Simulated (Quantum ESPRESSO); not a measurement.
# Magnetic state of CaRhO3 from several starts

Wanted: the moments of CaRhO3 and the energy of each order that was tried.

Method: LDA; plane waves with GBRV 1.5 LDA potentials, no spin-orbit coupling, in Quantum ESPRESSO 7.5.

### Step 1. The structure

It takes space group Cmcm (No. 63, orthorhombic). Conventional cell: a = 3.113 Å, b = 9.802 Å, c = 7.298 Å, α = 90.00°, β = 90.00°, γ = 90.00°. Ca has 8 O at 2.31 to 2.51 Å nearest. Nearest to Rh lie 6 O at 1.97 to 2.03 Å. Nearest to O lie 2 Rh at 1.97 Å and 2 Ca at 2.31 Å. O has 2 Rh at 2.03 Å and 3 Ca at 2.44 to 2.51 Å nearest. Farther neighbours and most contacts between anions are not listed.

The cell comes from Materials Project 2023-11-01, a database of computed structures, and need not be the stable phase.

### Step 2. Start 1: ferro ++

The signs are those of the starting moments on the seeded atoms, the atoms that are given a moment.

pw.in

```
&CONTROL
  calculation = 'scf'
  prefix = 'pwscf'
  outdir = './tmp'
  pseudo_dir = './pseudo'
  disk_io = 'nowf'
/
&SYSTEM
  ibrav = 0
  nat = 10
  ntyp = 3
  ecutwfc = 40
  ecutrho = 280
  nbnd = 58
  occupations = 'smearing'
  smearing = 'fd'
  degauss = 0.00367493
  nspin = 2
  starting_magnetization(1) = 0
  starting_magnetization(2) = 0.0667
  starting_magnetization(3) = 0
/
&ELECTRONS
  conv_thr = 2d-08
  electron_maxstep = 150
  mixing_beta = 0.3
/
ATOMIC_SPECIES
Ca     40.0780 ca_lda_v1.uspp.F.UPF
Rh    102.9055 rh_lda_v1.4.uspp.F.UPF
O      15.9990 o_lda_v1.2.uspp.F.UPF
CELL_PARAMETERS angstrom
   1.5565709103   -4.9009609359    0.0000000000
   1.5565709103    4.9009609359    0.0000000000
   0.0000000000    0.0000000000    7.2975860801
ATOMIC_POSITIONS crystal
Ca      0.7498370300    0.2501629700    0.2500000000
Ca      0.2501629700    0.7498370300    0.7500000000
Rh      0.0000000000    0.0000000000    0.5000000000
Rh      0.0000000000    0.0000000000    0.0000000000
O       0.0755089500    0.9244910500    0.2500000000
O       0.9244910500    0.0755089500    0.7500000000
O       0.3734113300    0.6265886700    0.4478044100
O       0.6265886700    0.3734113300    0.5521955900
O       0.3734113300    0.6265886700    0.0521955900
O       0.6265886700    0.3734113300    0.9478044100
K_POINTS automatic
6 6 6 0 0 0
```

The run is started by

```console
$ OMP_NUM_THREADS=1 mpirun -n 4 pw.x -nk 4 -in pw.in > pw.out
```

The program printed:

```text
Program PWSCF v.7.5 starts

     Message from routine setup:
     using ibrav=0 with symmetry is DISCOURAGED, use correct ibrav instead

     K-points division:     npool     =       4
     Subspace diagonalization in iterative solution of the eigenvalue problem:

     G-vector sticks info
     --------------------
     sticks:   dense  smooth     PW     G-vecs:    dense   smooth      PW
     Sum        1211     691    235                59387    25645    5151

     Using Slab Decomposition

     bravais-lattice index     =            0
     lattice parameter (alat)  =       9.7174  a.u.
     unit-cell volume          =     751.3737 (a.u.)^3
     number of atoms/cell      =           10
     number of atomic types    =            3
     number of electrons       =        86.00
     number of Kohn-Sham states=           58
     kinetic-energy cutoff     =      40.0000  Ry
     charge density cutoff     =     280.0000  Ry
     scf convergence threshold =      2.0E-08
     mixing beta               =       0.3000
     number of iterations used =            8  plain     mixing
     Exchange-correlation= SLA  PZ   NOGX NOGC
                           (   1   1   0   0   0   0   0)

     celldm(1)=   9.717370  celldm(2)=   0.000000  celldm(3)=   0.000000
     celldm(4)=   0.000000  celldm(5)=   0.000000  celldm(6)=   0.000000

     crystal axes: (cart. coord. in units of alat)
               a(1) = (   0.302705  -0.953084   0.000000 )
               a(2) = (   0.302705   0.953084   0.000000 )
               a(3) = (   0.000000   0.000000   1.419153 )

     reciprocal axes: (cart. coord. in units 2 pi/alat)
               b(1) = (  1.651775 -0.524612  0.000000 )
               b(2) = (  1.651775  0.524612 -0.000000 )
               b(3) = ( -0.000000  0.000000  0.704645 )

     PseudoPot. # 1 for Ca read from file:
     ca_lda_v1.uspp.F.UPF
     Pseudo is Ultrasoft + core correction, Zval = 10.0
     Generated by new atomic code, or converted to UPF format
     Using radial grid of  845 points,  6 beta functions with:
                l(1) =   0
                l(2) =   0
                l(3) =   1
                l(4) =   1
                l(5) =   2
                l(6) =   2
     Q(r) pseudized with  8 coefficients,  rinner =    1.500   1.500   1.500
                                                       1.500   1.500

     PseudoPot. # 2 for Rh read from file:
     rh_lda_v1.4.uspp.F.UPF
     Pseudo is Ultrasoft + core correction, Zval = 15.0
     Generated by new atomic code, or converted to UPF format
     Using radial grid of  969 points,  7 beta functions with:
                l(1) =   0
                l(2) =   0
                l(3) =   1
                l(4) =   1
                l(5) =   2
                l(6) =   2
                l(7) =   2
     Q(r) pseudized with  8 coefficients,  rinner =    1.200   1.200   1.200
                                                       1.200   1.200

     PseudoPot. # 3 for O  read from file:
     o_lda_v1.2.uspp.F.UPF
     Pseudo is Ultrasoft + core correction, Zval =  6.0
     Generated by new atomic code, or converted to UPF format
     Using radial grid of  737 points,  5 beta functions with:
                l(1) =   0
                l(2) =   0
                l(3) =   1
                l(4) =   1
                l(5) =   2
     Q(r) pseudized with  8 coefficients,  rinner =    0.900   0.900   0.900
                                                       0.900   0.900

     atomic species   valence    mass     pseudopotential
     Ca               10.00    40.07800     Ca( 1.00)
     Rh               15.00   102.90550     Rh( 1.00)
     O                 6.00    15.99900     O ( 1.00)

     Starting magnetic structure
     atomic species   magnetization
     Ca              0.000
     Rh              0.067
     O               0.000

      8 Sym. Ops., with inversion, found ( 4 have fractional translation)

   Cartesian axes

     site n.     atom                  positions (alat units)
         1        Ca     tau(   1) = (   0.3027046  -0.4762316   0.3547884  )
         2        Ca     tau(   2) = (   0.3027046   0.4762316   1.0643651  )
         3        Rh     tau(   3) = (   0.0000000   0.0000000   0.7095767  )
         4        Rh     tau(   4) = (   0.0000000   0.0000000   0.0000000  )
         5        O      tau(   5) = (   0.3027046   0.8091516   0.3547884  )
         6        O      tau(   6) = (   0.3027046  -0.8091516   1.0643651  )
         7        O      tau(   7) = (   0.3027046   0.2412994   0.6355032  )
         8        O      tau(   8) = (   0.3027046  -0.2412994   0.7836503  )
         9        O      tau(   9) = (   0.3027046   0.2412994   0.0740736  )
        10        O      tau(  10) = (   0.3027046  -0.2412994   1.3450799  )

     number of k points=    52  Fermi-Dirac smearing, width (Ry)=  0.0037
                       cart. coord. in units 2pi/alat
        k(    1) = (   0.0000000   0.0000000   0.0000000), wk =   0.0046296
        k(    2) = (   0.0000000   0.0000000   0.1174409), wk =   0.0092593
        k(    3) = (   0.0000000   0.0000000   0.2348818), wk =   0.0092593
        k(    4) = (   0.0000000   0.0000000  -0.3523227), wk =   0.0046296
        k(    5) = (   0.2752959   0.0874354   0.0000000), wk =   0.0185185
        [... 47 further k-points ...]

     Dense  grid:    59387 G-vectors     FFT dimensions: (  54,  54,  80)

     Smooth grid:    25645 G-vectors     FFT dimensions: (  40,  40,  60)

     Check: negative core charge=   -0.000002
     Generating pointlists ...
     new r_m :   0.1854 (alat units)  1.8018 (a.u.) for type    1
     new r_m :   0.1579 (alat units)  1.5347 (a.u.) for type    2
     new r_m :   0.1579 (alat units)  1.5347 (a.u.) for type    3

     Initial potential from superposition of free atoms

     starting charge      84.9904, renormalised to      86.0000

     negative rho (up, down):  5.659E-02 4.945E-02
     Starting wfcs are   68 randomized atomic wfcs

     Self-consistent Calculation

     iteration #  1     ecut=    40.00 Ry     beta= 0.30
     Davidson diagonalization with overlap
     ethr =  1.00E-02,  avg # of iterations =  2.0

     negative rho (up, down):  5.740E-02 5.399E-02

     total energy              =    -685.55360960 Ry
     estimated scf accuracy    <       4.42685114 Ry

     total magnetization       =     1.55 Bohr mag/cell
     absolute magnetization    =     1.60 Bohr mag/cell

     iteration #  2     ecut=    40.00 Ry     beta= 0.30
     Davidson diagonalization with overlap
     ethr =  5.15E-03,  avg # of iterations =  2.0

     negative rho (up, down):  5.691E-02 5.453E-02

     total energy              =    -686.45912394 Ry
     estimated scf accuracy    <       1.35008269 Ry

     total magnetization       =     1.01 Bohr mag/cell
     absolute magnetization    =     1.06 Bohr mag/cell

     iteration #  3     ecut=    40.00 Ry     beta= 0.30
     Davidson diagonalization with overlap
     ethr =  1.57E-03,  avg # of iterations =  2.0

     negative rho (up, down):  5.697E-02 5.569E-02

     total energy              =    -686.68077428 Ry
     estimated scf accuracy    <       0.11851486 Ry

     total magnetization       =     1.04 Bohr mag/cell
     absolute magnetization    =     1.09 Bohr mag/cell

     [... further iterations left out ...]

     iteration # 50     ecut=    40.00 Ry     beta= 0.30
     Davidson diagonalization with overlap
     ethr =  2.61E-10,  avg # of iterations =  2.4

     negative rho (up, down):  5.828E-02 5.834E-02

     total energy              =    -686.68409105 Ry
     estimated scf accuracy    <       0.00000012 Ry

     total magnetization       =     0.02 Bohr mag/cell
     absolute magnetization    =     0.02 Bohr mag/cell

     iteration # 51     ecut=    40.00 Ry     beta= 0.30
     Davidson diagonalization with overlap
     ethr =  1.37E-10,  avg # of iterations =  1.3

     negative rho (up, down):  5.828E-02 5.833E-02

     total energy              =    -686.68409097 Ry
     estimated scf accuracy    <       0.00000010 Ry

     total magnetization       =     0.03 Bohr mag/cell
     absolute magnetization    =     0.03 Bohr mag/cell

     iteration # 52     ecut=    40.00 Ry     beta= 0.30
     Davidson diagonalization with overlap
     ethr =  1.11E-10,  avg # of iterations =  1.7

     negative rho (up, down):  5.828E-02 5.833E-02

     total energy              =    -686.68409109 Ry
     estimated scf accuracy    <       0.00000002 Ry

     total magnetization       =     0.02 Bohr mag/cell
     absolute magnetization    =     0.02 Bohr mag/cell

     iteration # 53     ecut=    40.00 Ry     beta= 0.30
     Davidson diagonalization with overlap
     ethr =  2.79E-11,  avg # of iterations =  1.0

     negative rho (up, down):  5.828E-02 5.833E-02

     Magnetic moment per site  (integrated on atomic sphere of radius R)
     atom   1 (R=0.185)  charge=  7.5609  magn=  0.0000
     atom   2 (R=0.185)  charge=  7.5609  magn=  0.0000
     atom   3 (R=0.158)  charge= 10.4766  magn=  0.0047
     atom   4 (R=0.158)  charge= 10.4766  magn=  0.0047
     atom   5 (R=0.158)  charge=  5.3878  magn=  0.0011
     atom   6 (R=0.158)  charge=  5.3878  magn=  0.0011
     atom   7 (R=0.158)  charge=  5.3476  magn=  0.0014
     atom   8 (R=0.158)  charge=  5.3476  magn=  0.0014
     atom   9 (R=0.158)  charge=  5.3476  magn=  0.0014
     atom  10 (R=0.158)  charge=  5.3476  magn=  0.0014

     End of self-consistent calculation

     Number of k-points >= 100: set verbosity='high' to print the bands.

     the Fermi energy is    11.0751 ev

!    total energy              =    -686.68409109 Ry
     estimated scf accuracy    <          6.7E-09 Ry
     smearing contrib. (-TS)   =      -0.00519304 Ry
     internal energy E=F+TS    =    -686.67889805 Ry

     The total energy is F=E-TS. E is the sum of the following terms:
     one-electron contribution =    -183.31357513 Ry
     hartree contribution      =     145.21412669 Ry
     xc contribution           =    -126.12598816 Ry
     ewald contribution        =    -522.45346145 Ry

     total magnetization       =     0.02 Bohr mag/cell
     absolute magnetization    =     0.02 Bohr mag/cell

     convergence has been achieved in  53 iterations

=------------------------------------------------------------------------------=
   JOB DONE.
=------------------------------------------------------------------------------=
```

Elapsed: 8.6 min, on 4 MPI ranks of AMD EPYC 7R32 (Zen 2), shared host; peak memory 1.1 GiB.

Spin moment in the atom's sphere by atom:

```
atom  spin moment in the atom's sphere (μB)
 Ca1                                 0.0000
 Ca2                                 0.0000
 Rh3                                 0.0047
 Rh4                                 0.0047
  O5                                 0.0011
  O6                                 0.0011
  O7                                 0.0014
  O8                                 0.0014
  O9                                 0.0014
 O10                                 0.0014
```

This step gave:

```yaml
smearing_term_ts: 0.07065 eV
magnetization: 0.02 μB
absolute_magnetization: 0.021 μB
final_state: non-magnetic
```

Valence density in the bc plane of the conventional cell at fractional x = 0.500, with atoms of Ca and Rh and O within 0.2 Å of it. It is the smooth field of the valence electrons, not physical close to the nuclei.

Ten even steps from '_' (0.0 e/Å³) to '@' (7.8 e/Å³), each cell a mean:
```
____==%%##::____________++%%**%%::____________......____
____--##**::____________..--++--________________________
____..::::______________....____________....____________
____________________..--==::__________..==++--__________
____________________::##%%--__________--++--++..________
____________________::****--__________::++++==..________
______________________..::..__________..::--..__________
____::==--..____________....::..________________________
____==%%##::____________::**%%++..______________________
____--##**..__________..**##__@@::____________::==::..__
____......______________++@@**%%::__________..==%%**::__
________________________..====::______________==##++..__
____________....____________......____________..::..____
__________..==++--__________..--==::____________________
__________--++==++..________..**%%++..__________________
__________::++++==..________..++**==..__________________
__________..::--..____________..::..____________________
__________________________......______________::==--..__
________________________--%%##++..__________..++%%**::__
____..----..__________..**##__@@::____________--##++..__
```
Columns run along b (9.8 Å), rows up along c (7.3 Å), edges of the conventional cell, whose origin can differ from the input's. Atoms in or near the plane, at fractional coordinates: Ca at (0.75, 0.75), Ca at (0.25, 0.25), Rh at (0.50, 0.00), Rh at (0.50, 0.50), O at (0.42, 0.75), O at (0.58, 0.25), O at (0.13, 0.95), O at (0.87, 0.05), O at (0.13, 0.55), O at (0.87, 0.45).

(Part 1 of 2 ends here.)

[Logs and program files are shortened in this print: banners, set-up blocks, solver, clock and traceback lines can be left out without a mark of their own.]

[Logs are printed without paths, hosts, clocks, repeated set-up lines and the standing remarks that a program may print on its own settings, such as how far it seeks lower states.]

[Hosts, paths, dates, database ids (printed as entryN), source tags and the programs' standing remarks are cut or masked in the printed files.]

[Where a cell is said to come from a database of computed structures, the database is the Materials Project.]
